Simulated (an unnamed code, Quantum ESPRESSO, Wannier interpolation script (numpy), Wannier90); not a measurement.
# free-standing triangular W monolayer, spacing 2.74 A: intrinsic spin Hall effect, part 2 of 2

How well does free-standing triangular W monolayer, spacing 2.74 A turn a charge current into a spin current?

Quantum ESPRESSO and Wannier90; PBE, plane waves, spinors with spin–orbit coupling; Wannier interpolation.

So far. Step 2 (SCF on spinors): The moments are lost.

### Step 7. Check of the interpolation

Level of this step: PBE plane-wave DFT on spinors with spin-orbit coupling, PseudoDojo norm-conserving fully relativistic potentials; Wannier interpolation (Wannier90).

Before any sum the model is held against the path.

Input file w.win:

```
(the same file with)
geninterp = true
```

The run is started by

```sh
$ OMP_NUM_THREADS=1 postw90.x w > geninterp.out
```

What it wrote:

```text
[excerpt: banners, tables of k-points and intermediate centres left out]
                                    SYSTEM
                                    ------
                              Lattice Vectors (Ang)
                    a_1     2.740000   0.000000   0.000000
                    a_2    -1.370000   2.372910   0.000000
                    a_3     0.000000   0.000000  14.000000
                   Unit Cell Volume:      91.02483  (Ang^3)
                        Reciprocal-Space Vectors (Ang^-1)
                    b_1     2.293133   1.323941  -0.000000
                    b_2     0.000000   2.647882   0.000000
                    b_3     0.000000  -0.000000   0.448799
 *----------------------------------------------------------------------------*
 |   Site       Fractional Coordinate          Cartesian Coordinate (Ang)     |
 +----------------------------------------------------------------------------+
 | w    1   0.00000   0.00000   0.50000   |    0.00000   0.00000   7.00000    |
 *----------------------------------------------------------------------------*
 *-------------------------------- POSTW90 -----------------------------------*
 |  Number of Wannier Functions               :                18             |
 |  Number of electrons per state             :                 1             |
 |  Scissor shift applied to conduction bands :             0.000             |
 |  Number of valence bands                   :       not defined             |
 |  Fermi energy (eV)                         :             0.000             |
 |  Output verbosity (1=low, 5=high)          :                 1             |
 |  Timing Level (1=low, 5=high)              :                 1             |
 |  Optimisation (0=memory, 3=speed)          :                 3             |
[... cut ...]
 *----------------------------------------------------------------------------*
 *----------------------------------------------------------------------------*
 *------------------------Generic Band Interpolation--------------------------*
 |  Compute Properties at given k-points      :                 T             |
 |  Calculate band gradients                  :                 F             |
 |  Write data into a single file             :                 T             |
 *----------------------------------------------------------------------------*
 *---------------------------------- K-MESH ----------------------------------*
 +----------------------------------------------------------------------------+
 |                    Distance to Nearest-Neighbour Shells                    |
 |                    ------------------------------------                    |
 |          Shell             Distance (Ang^-1)          Multiplicity         |
 |          -----             -----------------          ------------         |
 +----------------------------------------------------------------------------+
 | The b-vectors are chosen automatically                                     |
 | The following shells are used:                       1,  2                 |
 +----------------------------------------------------------------------------+
 |                        Shell   # Nearest-Neighbours                        |
 |                        -----   --------------------                        |
 |                          1               6                                 |
 |                          2               2                                 |
 +----------------------------------------------------------------------------+
 | Completeness relation is fully satisfied [Eq. (B1), PRB 56, 12847 (1997)]  |
 +----------------------------------------------------------------------------+
 |                  b_k Vectors (Ang^-1) and Weights (Ang^2)                  |
 |                  ----------------------------------------                  |
 |            No.         b_k(x)      b_k(y)      b_k(z)        w_b           |
 |            ---        --------------------------------     --------        |
 +----------------------------------------------------------------------------+
 |                           b_k Directions (Ang^-1)                          |
 |                           -----------------------                          |
 |            No.           x           y           z                         |
 |            ---        --------------------------------                     |
 +----------------------------------------------------------------------------+
 Reading restart information from file w.chk :
 written on   at 22:39:34 ... done
 *---------------------------------------------------------------------------*
 |                      Generic Band Interpolation routines                  |
 *---------------------------------------------------------------------------*
 |                                All done.                                  |
 *---------------------------------------------------------------------------*
 All done: postw90 exiting
```

Wannier model against the run's bands. Electronic bands along the path, in eV, zero at the Fermi level; # counts the bands kept:

| point | #3 | #4 | #5 | #6 | #7 | #8 | #9 | #10 |
| --- | --- | --- | --- | --- | --- | --- | --- | --- |
| Γ | -1.57 | -1.56 | -0.36 | -0.36 | 0.32 | 0.32 | 0.43 | 0.43 |
| halfway | -1.33 | -1.33 | -1.15 | -1.15 | -0.26 | -0.25 | 2.36 | 2.36 |
| M | -2.49 | -2.49 | 0.96 | 0.96 | 2.31 | 2.31 | 2.76 | 2.76 |
| halfway | -2.08 | -2.08 | 0.68 | 0.68 | 1.11 | 1.11 | 1.33 | 1.33 |
| K | -1.09 | -1.09 | -1.07 | -1.07 | -0.61 | -0.61 | 1.41 | 1.42 |
| halfway | -1.86 | -1.86 | -1.40 | -1.40 | -0.17 | -0.16 | 2.22 | 2.23 |
| Γ | -1.57 | -1.56 | -0.36 | -0.36 | 0.32 | 0.32 | 0.43 | 0.43 |

The same for DFT:

| point | #3 | #4 | #5 | #6 | #7 | #8 | #9 | #10 |
| --- | --- | --- | --- | --- | --- | --- | --- | --- |
| Γ | -1.57 | -1.56 | -0.36 | -0.36 | 0.32 | 0.32 | 0.43 | 0.43 |
| M | -2.49 | -2.49 | 0.96 | 0.96 | 2.31 | 2.31 | 2.76 | 2.76 |
| K | -1.09 | -1.09 | -1.07 | -1.07 | -0.61 | -0.61 | 1.41 | 1.42 |
| Γ | -1.57 | -1.56 | -0.36 | -0.36 | 0.32 | 0.32 | 0.43 | 0.43 |

Read from the output:

- miss along the path near the Fermi energy, r.m.s.: 0.0125 eV
- miss along the path near the Fermi energy, largest: 0.0472 eV

### Step 8. Sums over the zone

The spin Berry curvature peaks sharply where spin–orbit coupling splits states near the Fermi energy, so the sum is repeated on finer meshes, and a temperature smooths the occupation step.

A script takes Wannier90's subspace and gauge as they are, with no iterations of its own, and reads the exact spin matrices. Pairs of states closer than 0.02 eV are damped in the spin and orbital sums (the key broadening serves the optics alone). Meshes are rounded to multiples of the Wannier mesh, and the results are averaged over the point group, which imposes its zeros and equalities. The key l_leaves_out drops the listed p shells from the orbital operator. The cell holds 14.0 Å along the normal, vacuum included. Logs give S/cm of that cell; tables and results give the sheet's conductance, and components with a current or field along the normal have no meaning. The axis is that of the majority spin, which the programs print as a positive magnetization.

Input file berry.in:

```
seed = w
model = wannier90
reduce_mesh = true
fermi_energy = -0.40359
temperature = 300
threads = 2
electrons = 6
meshes = 66 66 1  150 150 1  222 222 1
outer_window = -7.26 30.81
frozen_window = -7.26 2.6
l_leaves_out = 2  # p shells of the metals
broadening = 0.2
```

The run is started by

```sh
$ python berry.py berry.in
```

What it wrote:

```text
Wannier interpolation of Berry-phase quantities

 bands 81, functions 18, k-points 36 (6 6 1), neighbours 8
 states in the outer window: 60 to 80; frozen: 10 to 10
 subspace: Omega_I = 19.6800 A^2 [...]; least singular value of the projections 4.93e-02; [...]; share on the trial orbitals 0.9769
 total spread 32.8505 A^2
   n      centre (A)                     spread (A^2)
   1    0.0000    0.0000    7.0000     2.2943
   2    0.0000    0.0000    7.0000     2.2943
   3    0.0000    0.0000    7.0000     2.5517
   4    0.0000    0.0000    7.0000     2.5516
   5    0.0000    0.0000    7.0000     2.7994
   6    0.0000    0.0000    7.0000     2.7994
[...]
sums are averaged over 48 operations of the point group (24 with time reversal)
 Fermi level of the model for 6 electrons at 300 K: -0.4181 eV (-14 meV from the typed one)
 model ready after 1 s

 anomalous Hall conductivity at the Fermi level (S/cm)
   mesh            T = 0: yz          zx          xy    |  T: yz          zx          xy       seconds   points summed
   66   66    1          0.0         0.0         0.0  |         0.0         0.0         0.0       1.1      4356
  150  150    1          0.0         0.0         0.0  |         0.0         0.0         0.0       0.7      2340
  222  222    1          0.0         0.0         0.0  |         0.0         0.0         0.0       1.2      4788
 mesh 66 66 1: spin Hall z:xy x:yz y:zx    -294.6      -5.6       3.6; orbital    1180.9    -344.3     357.1; Nernst   0.000   0.000   0.000
 mesh 150 150 1: spin Hall z:xy x:yz y:zx    -294.3      -5.7       3.7; orbital    1181.1    -344.1     357.7; Nernst   0.000   0.000   0.000
 mesh 222 222 1: spin Hall z:xy x:yz y:zx    -294.5      -5.8       3.7; orbital    1181.2    -344.0     357.8; Nernst   0.000   0.000   0.000
 largest part removed by the averaging on the shifted mesh 66 66 1 (noise of model and mesh): ahc 0, shc 0, ohc 2

 at the Fermi level, T = 300 K: states below 6.000, density of states 1.402 /eV a cell
[...]
plasma energies xx yy zz (eV):    5.406    5.406    0.000
[...]
spin Hall conductivity ((hbar/e) S/cm); rows current, columns field
   x         0.0        0.0        0.0
             0.0        0.0       -5.8
             0.0       -3.7        0.0
   y         0.0        0.0        5.8
             0.0        0.0        0.0
             3.7        0.0        0.0
   z         0.0     -294.5        0.0
           294.5        0.0        0.0
             0.0        0.0        0.0
 orbital (atom-centred) Hall conductivity ((hbar/e) S/cm); rows current, columns field
   x         0.0        0.0        0.0
             0.0        0.0     -344.0
             0.0     -357.8        0.0
   y         0.0        0.0      344.0
             0.0        0.0        0.0
           357.8        0.0        0.0
   z         0.0     1181.2        0.0
         -1181.2        0.0        0.0
             0.0        0.0        0.0
[...]
done after 4 s
```

Elapsed: 4.4 s, on 2 threads; peak memory 0.2 GiB.

The model follows the run's bands within 1.5 eV of the Fermi energy to 12 meV r.m.s. and 47 meV at worst, inside the 50 and 400 meV that were set as limits.

On the meshes from coarse to fine the spin Hall component z:xy at 300 K reads -1.065, -1.064 and -1.064 (hbar/e) e²/h. The last step changes it by under 1 %, so at the Fermi energy the sum has settled for this model.

T = 300 K, mesh [222, 222, 1]. Spin Hall conductivity, z:xy against shift of the Fermi energy, zero at the neutral filling:

shift of the Fermi energy (eV), spin Hall conductivity, z:xy ((hbar/e) e²/h) and a bar from the least value:
```
    -1.50       0.86 ##########################
    -1.40       0.93 ##########################
    -1.35       1.00 ##########################
    -1.25       1.01 ###########################
    -1.20       0.74 #########################
    -1.10      -1.69 ########
    -1.00      -2.88 
    -0.95      -1.89 #######
    -0.85      -0.93 #############
    -0.75      -0.78 ##############
    -0.70      -0.85 ##############
    -0.60      -1.10 ############
    -0.55      -1.24 ###########
    -0.45      -1.40 ##########
    -0.35      -1.45 ##########
    -0.30      -1.41 ##########
    -0.20      -1.29 ###########
    -0.10      -1.17 ############
    -0.05      -1.11 ############
     0.00      -1.06 ############
     0.05      -1.01 #############
     0.10      -0.96 #############
     0.20      -0.86 ##############
     0.30      -0.74 ###############
     0.35      -0.63 ###############
     0.45      -0.26 ##################
     0.55       0.13 #####################
     0.60       0.37 ######################
     0.70       0.90 ##########################
     0.75       1.15 ############################
     0.85       1.52 ##############################
     0.95       1.51 ##############################
     1.00       1.35 #############################
     1.10       0.83 #########################
     1.20       0.08 ####################
     1.25      -0.33 #################
     1.35      -0.83 ##############
     1.40      -0.86 ##############
     1.50      -0.80 ##############
```

The orbital current is built from atom-centred L of d and f shells and p of p-block atoms; its size, and at times its sign, hang on that choice and on the model.

T = 300 K, mesh [222, 222, 1]. The orbital Hall conductivity, z:xy by shift of the Fermi energy, zero at the neutral filling:

| shift of the Fermi energy (eV) | orbital Hall conductivity, z:xy ((hbar/e) e²/h) |
| --- | --- |
| -1.50 | 2.79 |
| -1.40 | 2.51 |
| -1.30 | 2.10 |
| -1.20 | 2.80 |
| -1.10 | 4.56 |
| -1.00 | 5.21 |
| -0.90 | 4.61 |
| -0.80 | 3.59 |
| -0.65 | 3.13 |
| -0.55 | 3.40 |
| -0.45 | 3.72 |
| -0.35 | 3.88 |
| -0.25 | 4.01 |
| -0.15 | 4.12 |
| -0.05 | 4.22 |
| 0.00 | 4.27 |
| 0.05 | 4.32 |
| 0.15 | 4.42 |
| 0.25 | 4.53 |
| 0.35 | 4.65 |
| 0.45 | 4.73 |
| 0.55 | 4.79 |
| 0.65 | 4.87 |
| 0.80 | 5.06 |
| 0.90 | 5.15 |
| 1.00 | 5.11 |
| 1.10 | 4.91 |
| 1.20 | 4.72 |
| 1.30 | 4.66 |
| 1.40 | 4.69 |
| 1.50 | 4.60 |

### Step 9. Spin Hall conductivity by postw90

postw90 gives one component by its own formula, as a check of size and sign.

Input file w.win:

```
(the same file with)
berry = true
berry_task = shc
shc_method = qiao
berry_kmesh = 66 66 1
shc_alpha = 1
shc_beta = 2
shc_gamma = 3
kubo_adpt_smr = false
kubo_smr_fixed_en_width = 0.05
fermi_energy_min = -1.4036
fermi_energy_max = 0.5964
fermi_energy_step = 0.1
```

The run is started by

```sh
$ OMP_NUM_THREADS=1 mpirun -n 2 postw90.x w > shc.out
```

What it wrote:

```text
[excerpt: banners, tables of k-points and intermediate centres left out]
                                    SYSTEM
                                    ------
                              Lattice Vectors (Ang)
                    a_1     2.740000   0.000000   0.000000
                    a_2    -1.370000   2.372910   0.000000
                    a_3     0.000000   0.000000  14.000000
                   Unit Cell Volume:      91.02483  (Ang^3)
                        Reciprocal-Space Vectors (Ang^-1)
                    b_1     2.293133   1.323941  -0.000000
                    b_2     0.000000   2.647882   0.000000
                    b_3     0.000000  -0.000000   0.448799
 *----------------------------------------------------------------------------*
 |   Site       Fractional Coordinate          Cartesian Coordinate (Ang)     |
 +----------------------------------------------------------------------------+
 | w    1   0.00000   0.00000   0.50000   |    0.00000   0.00000   7.00000    |
 *----------------------------------------------------------------------------*
 *-------------------------------- POSTW90 -----------------------------------*
 |  Number of Wannier Functions               :                18             |
 |  Number of electrons per state             :                 1             |
 |  Scissor shift applied to conduction bands :             0.000             |
 |  Number of valence bands                   :       not defined             |
 |  Fermi energy     :      21 steps from   -1.404 to    0.596 eV             |
 |  Output verbosity (1=low, 5=high)          :                 1             |
 |  Timing Level (1=low, 5=high)              :                 1             |
 |  Optimisation (0=memory, 3=speed)          :                 3             |
[... cut ...]
 | Completeness relation is fully satisfied [Eq. (B1), PRB 56, 12847 (1997)]  |
 +----------------------------------------------------------------------------+
 |                  b_k Vectors (Ang^-1) and Weights (Ang^2)                  |
 |                  ----------------------------------------                  |
 |            No.         b_k(x)      b_k(y)      b_k(z)        w_b           |
 |            ---        --------------------------------     --------        |
 +----------------------------------------------------------------------------+
 |                           b_k Directions (Ang^-1)                          |
 |                           -----------------------                          |
 |            No.           x           y           z                         |
 |            ---        --------------------------------                     |
 +----------------------------------------------------------------------------+
 Reading restart information from file w.chk :
 written on   at 22:39:34 ... done
 Reading overlaps from w.mmn in get_AA_R
 Computed and read Wannier centres different. This can happen for guiding_centres=T
 Reading spin matrices from w.spn in get_SS_R : Created
 Reading spin matrices from w.spn in get_SHC_R : Created
 Reading overlaps from w.mmn in get_SHC_R
 Properties calculated in module  b e r r y
   * Spin Hall Conductivity
     Qiao's SHC (Phys.Rev.B 98.214402)
     Fermi energy scan
 Calculation started
 Interpolation grid: 66 66 1
 Using fixed smearing
       fixed smearing width    0.050 eV
 Output data files related to Spin Hall conductivity:
   * w-shc-fermiscan.dat
 All done: postw90 exiting
```

T = 0 K, mesh [66, 66, 1]. Table of spin Hall conductivity, z:xy by shift of the Fermi energy, zero at the Fermi energy typed for the model:

| shift of the Fermi energy (eV) | spin Hall conductivity, z:xy ((hbar/e) e²/h) |
| --- | --- |
| -1.000 | -1.85 |
| -0.900 | -0.975 |
| -0.800 | -0.761 |
| -0.700 | -0.896 |
| -0.600 | -1.16 |
| -0.500 | -1.42 |
| -0.400 | -1.37 |
| -0.300 | -1.36 |
| -0.200 | -1.28 |
| -0.100 | -1.15 |
| 0.000 | -1.01 |
| 0.100 | -0.976 |
| 0.200 | -0.859 |
| 0.300 | -0.758 |
| 0.400 | -0.454 |
| 0.500 | -0.047 |
| 0.600 | 0.393 |
| 0.700 | 1.12 |
| 0.800 | 1.41 |
| 0.900 | 1.62 |
| 1.000 | 1.43 |

The scan is centred on the Fermi energy typed for the model. At zero temperature and on this coarse mesh it is a rough check: at zero shift it gives -1.014 against -1.064 from the script's dense sum.

### Step 10. By hand

The log gives -294.5 (ħ/e) × S/cm for a cell 14.00 Å high. A sheet's conductance is that value times the height: -294.5 S/cm × 14.00×10⁻⁸ cm = -4.123×10⁻⁵ S. One quantum is e²/h = 3.874×10⁻⁵ S, so the sheet carries -1.064 (ħ/e) × e²/h, whatever the vacuum.

### Step 11. What came out

```
state                                                                                            : non-magnetic
spin Hall conductivity z:xy (spin:current,field) at 300 K                                        : -1.064 (hbar/e) e²/h
orbital Hall conductivity z:xy at 300 K, atom-centred L of d and f shells and p of p-block atoms : 4.27 (hbar/e) e²/h
Wannier functions                                                                                : 18, miss along the path 12 meV r.m.s. near the Fermi energy
```

In words: The spin Hall conductivity z:xy is -1.06 (hbar/e) e²/h. Only the intrinsic part is computed; wherever there are carriers, scattering adds side-jump and skew parts of either sign. The typed moments were lost or fell under 0.15 μB, so the values are those of a state taken as non-magnetic. The atoms were not relaxed.

[Logs and program files are shortened in this print: banners, set-up blocks, solver, clock and traceback lines can be left out without a mark of their own.]

[Logs are printed without paths, hosts, clocks, repeated set-up lines and the standing remarks that a program may print on its own settings, such as how far it seeks lower states.]

[Hosts, paths, dates, database ids (printed as entryN), source tags and the programs' standing remarks are cut or masked in the printed files.]

[Where a cell is said to come from a database of computed structures, the database is the Materials Project.]

[Lattice constants of own cells that a recipe calls measured were typed without a cited source.]

[This study's Quantum ESPRESSO runs used version 7.5.]
